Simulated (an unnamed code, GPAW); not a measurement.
# Cutoff, mesh and smearing for 1T-PdTe2 bilayer, AA, part 2 of 3

How do cutoff, mesh, smearing and the dipole layer change the work function of 1T-PdTe2 bilayer, AA?

GPAW 26.7.0 and the unnamed code; unnamed-code plane waves; layer without images along its normal, relaxation of atoms and in-plane cell, with D3(BJ) dispersion (the session's first sound run).

So far. Step 2 (Relaxing the atoms): The relaxation lowered the energy of the cell by 0.470 eV.

**3. Plane waves, PBE**

The work function is the vacuum plateau of the electrostatic potential less the Fermi level; a dipole layer lets the two faces have plateaus of their own.

This step: GPAW, PAW setups; slab in vacuum (GPAW 26.7.0).

The cell differs from the one that the last finished run ended in (c 40.564 → 21.944 Å).

Contents of run.py:

```python
import json
import numpy as np
from ase import Atoms
from gpaw import GPAW, PW

slab = Atoms(
    ['Te', 'Pd', 'Te', 'Te', 'Pd', 'Te'],
    positions=[
        [1.99943, 1.15437, 7.00000],
        [0.00000, 0.00000, 8.41443],
        [-0.00000, 2.30874, 9.78550],
        [1.99943, 1.15437, 12.15893],
        [-0.00000, -0.00000, 13.53000],
        [-0.00000, 2.30874, 14.94443]],
    cell=[[3.99886, 0.0, -0.0], [-1.99943, 3.46311, -0.0], [-0.0, -0.0, 21.9444]],
    pbc=[True, True, False])

slab.calc = GPAW(mode=PW(400), xc='PBE', kpts={'size': (9, 9, 1), 'gamma': True},
                 occupations={'name': 'fermi-dirac', 'width': 0.05}, nbands='160%',
                 convergence={'density': 1e-05}, maxiter=200,
                 poissonsolver={'dipolelayer': 'xy'},
                 symmetry={'tolerance': 1e-3}, txt='slab.txt')
result = {}
energy = slab.get_potential_energy()
fermi = slab.calc.get_fermi_level()
v = slab.calc.get_electrostatic_potential().mean((0, 1)) - fermi
n = slab.calc.get_pseudo_density().mean((0, 1))
L = slab.cell[2, 2]
z = np.arange(len(v)) * L / len(v)
low, high = slab.positions[:, 2].min(), slab.positions[:, 2].max()
below, above = np.interp([low - 4.8, high + 4.8], z, v)
slopes = [np.interp(x, z, np.gradient(v, z)) for x in (low - 4.8, high + 4.8)]
eps = np.array([[slab.calc.get_eigenvalues(k, s) for k in range(len(slab.calc.get_ibz_k_points()))]
                for s in range(slab.calc.get_number_of_spins())]) - fermi
top, bottom = eps[eps < 0].max(), eps[eps > 0].min()
dipole = slab.get_dipole_moment()[2]
print(f'energy {energy:.4f} eV, Fermi level {fermi:.4f} eV, dipole {dipole:.5f} e A')
print(f'potential 4.8 A off the faces, from the Fermi level: lower {below:.4f} eV, upper {above:.4f} eV')
print(f'slope of the potential there: lower {slopes[0]:.5f}, upper {slopes[1]:.5f} eV/A')
print(f'nearest levels on the mesh: {top:.4f} and {bottom:.4f} eV')
print('magnetic moment', round(slab.get_magnetic_moment(), 3))
result.update(energy=energy, fermi=fermi, dipole=dipole, below=below, above=above, slopes=slopes, edges=[top, bottom],
              z=z.tolist(), v=v.tolist(), n=n.tolist(), positions=slab.positions.tolist(),
              forces=slab.get_forces(apply_constraint=False).tolist(), moments=slab.get_magnetic_moments().tolist())
json.dump(result, open('result.json', 'w'))
```

Run with:

```bash
$ OMP_NUM_THREADS=1 OPENBLAS_NUM_THREADS=1 python run.py
```

Output:

```text
energy -22.0894 eV, Fermi level 1.4510 eV, dipole -0.00050 e A
potential 4.8 A off the faces, from the Fermi level: lower 4.6078 eV, upper 4.5988 eV
slope of the potential there: lower -0.00026, upper 0.00026 eV/A
nearest levels on the mesh: -0.0311 and 0.0098 eV
magnetic moment 0.0
```

This step gave:

```yaml
dipole_along_the_normal: -5.02e-4 e·Å
levels_nearest_the_fermi_level_on_the_mesh: -0.03113, 0.009848 eV from the Fermi level
upper_work_function: 4.599 eV
lower_work_function: 4.608 eV
```

The electrostatic potential energy of an electron (without an applied field's), less the Fermi level, planar mean by z:

| z (Å) | electrostatic potential energy of an electron (without an applied field's), less the Fermi level, planar mean (eV) |
| --- | --- |
| 0.0 | 4.60 |
| 0.5 | 4.61 |
| 1.0 | 4.61 |
| 1.5 | 4.61 |
| 2.0 | 4.61 |
| 2.5 | 4.61 |
| 3.0 | 4.61 |
| 3.5 | 4.60 |
| 4.0 | 4.59 |
| 4.5 | 4.55 |
| 5.0 | 4.39 |
| 5.5 | 3.75 |
| 6.0 | 1.35 |
| 6.5 | -6.44 |
| 7.0 | -15.8 |
| 7.5 | -8.54 |
| 8.0 | -7.46 |
| 8.5 | -10.8 |
| 9.0 | -6.94 |
| 9.5 | -12.9 |
| 10.0 | -13.5 |
| 10.5 | -2.86 |
| 11.0 | 0.520 |
| 11.5 | -3.72 |
| 12.0 | -14.6 |
| 12.5 | -11.9 |
| 13.0 | -7.14 |
| 13.5 | -11.0 |
| 14.0 | -6.90 |
| 14.5 | -9.51 |
| 15.0 | -15.4 |
| 15.5 | -5.20 |
| 16.0 | 1.80 |
| 16.5 | 3.87 |
| 17.0 | 4.41 |
| 17.5 | 4.55 |
| 18.0 | 4.59 |
| 18.5 | 4.60 |
| 19.0 | 4.60 |
| 19.5 | 4.60 |
| 20.0 | 4.60 |
| 20.5 | 4.60 |
| 21.0 | 4.60 |
| 21.5 | 4.60 |

The pseudo valence density, planar mean oscillates, so the rows of the table below give means over windows of 1.88 Å about each position, cut where the curve ends. Its maxima inside the range that stand out by 2 % of the span (Å: e/Å³): 6.5: 0.237, 8.4: 1.38, 10.2: 0.245, 11.7: 0.245, 13.6: 1.38, 15.5: 0.237. Its minima: 6.9: 0.108, 9.8: 0.104, 11.1: 0.159, 12.1: 0.104, 15.0: 0.108.

Table of pseudo valence density, planar mean by z; means over each step:

z (Å), pseudo valence density, planar mean (e/Å³) and a bar:
```
     2.82       0.00 
     4.70       0.01 
     6.58       0.17 #######
     8.46       0.73 ##############################
    10.34       0.19 ########
    12.22       0.29 ############
    14.10       0.65 ##########################
    15.98       0.11 #####
    17.86       0.00 
    19.74       0.00
```

Force by atom:

| atom | x (eV/Å) | y (eV/Å) | z (eV/Å) | size |
| --- | --- | --- | --- | --- |
| Te1 | 0.0000 | 0.0000 | -0.0845 | 0.0845 |
| Pd2 | 0.0000 | 0.0000 | -0.0919 | 0.0919 |
| Te3 | 0.0000 | 0.0000 | -0.0848 | 0.0848 |
| Te4 | 0.0000 | 0.0000 | 0.0848 | 0.0848 |
| Pd5 | 0.0000 | 0.0000 | 0.0919 | 0.0919 |
| Te6 | 0.0000 | 0.0000 | 0.0845 | 0.0845 |

The potential is flat to 2.6e-4 eV/Å where it is read, so the vacuum is wide enough. The geometry is the other program's minimum (found with a dispersion term); here the largest force on a free atom is 0.092 eV/Å.

**4. Cutoff 200**

The cutoff limits how sharply the smooth valence waves can vary, which tells mostly near the atoms.

Changes to run.py since step 3:

```diff
@@ -17,3 +17,3 @@
 
-slab.calc = GPAW(mode=PW(400), xc='PBE', kpts={'size': (9, 9, 1), 'gamma': True},
+slab.calc = GPAW(mode=PW(200), xc='PBE', kpts={'size': (9, 9, 1), 'gamma': True},
                  occupations={'name': 'fermi-dirac', 'width': 0.05}, nbands='160%',
```

Output:

```text
energy -20.7768 eV, Fermi level 1.4723 eV, dipole -0.00050 e A
potential 4.8 A off the faces, from the Fermi level: lower 4.5940 eV, upper 4.5850 eV
slope of the potential there: lower -0.00063, upper 0.00063 eV/A
nearest levels on the mesh: -0.0440 and 0.0124 eV
magnetic moment 0.0
```

The run finished. A setting was moved off its sound value on purpose, so it serves as a test and not as the result.

The fault put into the input: a cutoff under that of the base run: the energy of the cell lies 1.3 eV from the base value (ecut = 200).

Side by side:

| quantity | this run | sound run | difference |
| --- | --- | --- | --- |
| upper work function (eV) | 4.5850 | 4.5988 | -0.0138 |
| lower work function (eV) | 4.5940 | 4.6078 | -0.0138 |

**5. Cutoff 300**

The cutoff limits how sharply the smooth valence waves can vary, which tells mostly near the atoms.

Changes to run.py since step 4:

```diff
@@ -17,3 +17,3 @@
 
-slab.calc = GPAW(mode=PW(200), xc='PBE', kpts={'size': (9, 9, 1), 'gamma': True},
+slab.calc = GPAW(mode=PW(300), xc='PBE', kpts={'size': (9, 9, 1), 'gamma': True},
                  occupations={'name': 'fermi-dirac', 'width': 0.05}, nbands='160%',
```

Output:

```text
energy -21.5391 eV, Fermi level 1.4617 eV, dipole -0.00050 e A
potential 4.8 A off the faces, from the Fermi level: lower 4.6008 eV, upper 4.5918 eV
slope of the potential there: lower -0.00036, upper 0.00036 eV/A
nearest levels on the mesh: -0.0378 and 0.0114 eV
magnetic moment 0.0
```

The run finished. A setting was moved off its sound value on purpose, so it serves as a test and not as the result.

The fault put into the input: a cutoff under that of the base run: the energy of the cell lies 0.55 eV from the base value (ecut = 300).

Side by side:

| quantity | this run | sound run | difference |
| --- | --- | --- | --- |
| upper work function (eV) | 4.5918 | 4.5988 | -0.00697 |
| lower work function (eV) | 4.6008 | 4.6078 | -0.00698 |

**6. Cutoff 700: ecut = 700**

The cutoff limits how sharply the smooth valence waves can vary, which tells mostly near the atoms.

Changes to run.py since step 5:

```diff
@@ -17,3 +17,3 @@
 
-slab.calc = GPAW(mode=PW(300), xc='PBE', kpts={'size': (9, 9, 1), 'gamma': True},
+slab.calc = GPAW(mode=PW(700), xc='PBE', kpts={'size': (9, 9, 1), 'gamma': True},
                  occupations={'name': 'fermi-dirac', 'width': 0.05}, nbands='160%',
```

Output:

```text
energy -22.2170 eV, Fermi level 1.4490 eV, dipole -0.00050 e A
potential 4.8 A off the faces, from the Fermi level: lower 4.6088 eV, upper 4.5998 eV
slope of the potential there: lower -0.00025, upper 0.00025 eV/A
nearest levels on the mesh: -0.0307 and 0.0097 eV
magnetic moment 0.0
```

This step gave:

- levels nearest the Fermi level on the mesh: -0.03066, 0.009710 eV from the Fermi level
- upper work function: 4.600 eV
- lower work function: 4.609 eV

The electrostatic potential energy of an electron (without an applied field's), less the Fermi level, planar mean oscillates, so the rows of the table below give means over windows of 1 Å about each position, cut where the curve ends. Its maxima inside the range that stand out by 2 % of the span (Å: eV): 7.8: -6.15, 9.0: -6.88, 11.0: 0.563, 12.9: -6.89, 14.1: -6.16. Its minima: 7.0: -15.7, 8.5: -11.1, 9.8: -16.1, 12.2: -16.1, 13.5: -11.1, 15.0: -15.8.

Table of electrostatic potential energy of an electron (without an applied field's), less the Fermi level, planar mean by z; means over each step:

| z (Å) | electrostatic potential energy of an electron (without an applied field's), less the Fermi level, planar mean (eV) |
| --- | --- |
| 0 | 4.61 |
| 1 | 4.61 |
| 2 | 4.61 |
| 3 | 4.61 |
| 4 | 4.59 |
| 5 | 4.31 |
| 6 | 0.467 |
| 7 | -12.4 |
| 8 | -8.33 |
| 9 | -8.88 |
| 10 | -11.5 |
| 11 | -0.718 |
| 12 | -12.0 |
| 13 | -8.81 |
| 14 | -8.23 |
| 15 | -12.2 |
| 16 | 0.978 |
| 17 | 4.35 |
| 18 | 4.58 |
| 19 | 4.60 |
| 20 | 4.60 |
| 21 | 4.60 |

The pseudo valence density, planar mean by z:

| z (Å) | pseudo valence density, planar mean (e/Å³) |
| --- | --- |
| 3.0 | 4.6e-5 |
| 3.5 | 1.7e-4 |
| 4.0 | 6.2e-4 |
| 4.5 | 0.00232 |
| 5.0 | 0.00895 |
| 5.5 | 0.0344 |
| 6.0 | 0.118 |
| 6.5 | 0.237 |
| 7.0 | 0.101 |
| 7.5 | 0.349 |
| 8.0 | 0.685 |
| 8.5 | 1.32 |
| 9.0 | 0.491 |
| 9.5 | 0.249 |
| 10.0 | 0.160 |
| 10.5 | 0.222 |
| 11.0 | 0.157 |
| 11.5 | 0.233 |
| 12.0 | 0.136 |
| 12.5 | 0.286 |
| 13.0 | 0.526 |
| 13.5 | 1.38 |
| 14.0 | 0.594 |
| 14.5 | 0.326 |
| 15.0 | 0.107 |
| 15.5 | 0.230 |
| 16.0 | 0.105 |
| 16.5 | 0.0300 |
| 17.0 | 0.00775 |
| 17.5 | 0.00200 |
| 18.0 | 5.3e-4 |
| 18.5 | 1.4e-4 |
| 19.0 | 3.9e-5 |

Force by atom:

| atom | x (eV/Å) | y (eV/Å) | z (eV/Å) | size |
| --- | --- | --- | --- | --- |
| Te1 | 0.0000 | 0.0000 | -0.0797 | 0.0797 |
| Pd2 | 0.0000 | 0.0000 | -0.0930 | 0.0930 |
| Te3 | 0.0000 | 0.0000 | -0.0885 | 0.0885 |
| Te4 | 0.0000 | 0.0000 | 0.0885 | 0.0885 |
| Pd5 | 0.0000 | 0.0000 | 0.0930 | 0.0930 |
| Te6 | 0.0000 | 0.0000 | 0.0797 | 0.0797 |

The upper face's work function is 4.600 eV, against 4.599 eV in the first plane-wave PBE run at this geometry.

**7. K mesh 3×3**

The mesh in the plane samples the bands: a metal's Fermi level needs it dense, and band edges must lie on it.

Changes to run.py since step 6:

```diff
@@ -17,3 +17,3 @@
 
-slab.calc = GPAW(mode=PW(700), xc='PBE', kpts={'size': (9, 9, 1), 'gamma': True},
+slab.calc = GPAW(mode=PW(400), xc='PBE', kpts={'size': (3, 3, 1), 'gamma': True},
                  occupations={'name': 'fermi-dirac', 'width': 0.05}, nbands='160%',
```

Output:

```text
energy -22.0935 eV, Fermi level 1.4494 eV, dipole -0.00050 e A
potential 4.8 A off the faces, from the Fermi level: lower 4.5585 eV, upper 4.5495 eV
slope of the potential there: lower -0.00017, upper 0.00017 eV/A
nearest levels on the mesh: -0.0048 and 0.0137 eV
magnetic moment 0.0
```

The run finished with changed settings (kpts = [3, 3]); it serves as a test.

Side by side:

| quantity | this run | sound run | difference |
| --- | --- | --- | --- |
| upper work function (eV) | 4.5495 | 4.5988 | -0.0493 |
| lower work function (eV) | 4.5585 | 4.6078 | -0.0493 |

One result that differs is the upper work function, 4.55 eV against 4.60 eV.

**8. K mesh 5×5**

The mesh in the plane samples the bands: a metal's Fermi level needs it dense, and band edges must lie on it.

Changes to run.py since step 7:

```diff
@@ -17,3 +17,3 @@
 
-slab.calc = GPAW(mode=PW(400), xc='PBE', kpts={'size': (3, 3, 1), 'gamma': True},
+slab.calc = GPAW(mode=PW(400), xc='PBE', kpts={'size': (5, 5, 1), 'gamma': True},
                  occupations={'name': 'fermi-dirac', 'width': 0.05}, nbands='160%',
```

Output:

```text
energy -22.1592 eV, Fermi level 1.5163 eV, dipole -0.00050 e A
potential 4.8 A off the faces, from the Fermi level: lower 4.5672 eV, upper 4.5582 eV
slope of the potential there: lower -0.00030, upper 0.00030 eV/A
nearest levels on the mesh: -0.1166 and 0.1181 eV
magnetic moment 0.0
```

The run finished with changed settings (kpts = [5, 5]); it serves as a test.

The two runs compared:

| quantity | this run | sound run | difference |
| --- | --- | --- | --- |
| upper work function (eV) | 4.5582 | 4.5988 | -0.0406 |
| lower work function (eV) | 4.5672 | 4.6078 | -0.0406 |

The two runs differ clearly in the upper work function: 4.56 eV against 4.60 eV.

**9. K mesh 14×14: kpts = [14, 14]**

The mesh in the plane samples the bands: a metal's Fermi level needs it dense, and band edges must lie on it.

Changes to run.py since step 8:

```diff
@@ -17,3 +17,3 @@
 
-slab.calc = GPAW(mode=PW(400), xc='PBE', kpts={'size': (5, 5, 1), 'gamma': True},
+slab.calc = GPAW(mode=PW(400), xc='PBE', kpts={'size': (14, 14, 1), 'gamma': True},
                  occupations={'name': 'fermi-dirac', 'width': 0.05}, nbands='160%',
```

Output:

```text
energy -22.1125 eV, Fermi level 1.4118 eV, dipole -0.00050 e A
potential 4.8 A off the faces, from the Fermi level: lower 4.6474 eV, upper 4.6384 eV
slope of the potential there: lower -0.00028, upper 0.00028 eV/A
nearest levels on the mesh: -0.0406 and 0.0087 eV
magnetic moment 0.0
```

Numbers from this step:

```
levels nearest the Fermi level on the mesh : -0.04056, 0.008666 eV from the Fermi level
upper work function                        : 4.638 eV
lower work function                        : 4.647 eV
```

The upper face's work function is 4.638 eV, against 4.599 eV in the first plane-wave PBE run at this geometry.

**10. Scheme Methfessel-Paxton of order 0 (Gaussian), smearing 0.2**

Smearing changes the occupations near the Fermi level, and with them the level itself. Smearing helps the SCF of a metal converge, but it blurs occupations at band edges near the Fermi level.

Changes to run.py since step 9:

```diff
@@ -17,4 +17,4 @@
 
-slab.calc = GPAW(mode=PW(400), xc='PBE', kpts={'size': (14, 14, 1), 'gamma': True},
-                 occupations={'name': 'fermi-dirac', 'width': 0.05}, nbands='160%',
+slab.calc = GPAW(mode=PW(400), xc='PBE', kpts={'size': (9, 9, 1), 'gamma': True},
+                 occupations={'name': 'methfessel-paxton', 'width': 0.2}, nbands='160%',
                  convergence={'density': 1e-05}, maxiter=200,
```

Output:

```text
energy -22.0936 eV, Fermi level 1.4217 eV, dipole -0.00050 e A
potential 4.8 A off the faces, from the Fermi level: lower 4.6397 eV, upper 4.6307 eV
slope of the potential there: lower -0.00027, upper 0.00027 eV/A
nearest levels on the mesh: -0.0054 and 0.0376 eV
magnetic moment 0.0
```

Numbers from this step:

```yaml
levels_nearest_the_fermi_level_on_the_mesh: -0.005360, 0.03760 eV from the Fermi level
upper_work_function: 4.631 eV
lower_work_function: 4.640 eV
```

The upper face's work function is 4.631 eV, against 4.599 eV in the first plane-wave PBE run at this geometry.

**11. All levels side by side**

Results by setting:

| no. | run | upper work function (eV) | lower work function (eV) |
| --- | --- | --- | --- |
| 1 | pw | 4.599 | 4.608 |
| 2 | cutoff 700 | 4.600 | 4.609 |
| 3 | k mesh 14×14 | 4.638 | 4.647 |
| 4 | scheme Methfessel-Paxton of order 0 (Gaussian), smearing 0.2 | 4.631 | 4.640 |

[end of part 2 of 3]

[Logs are printed without paths, hosts, clocks, repeated set-up lines and the standing remarks that a program may print on its own settings, such as how far it seeks lower states.]

[Hosts, paths, dates, database ids (printed as entryN), source tags and the programs' standing remarks are cut or masked in the printed files.]
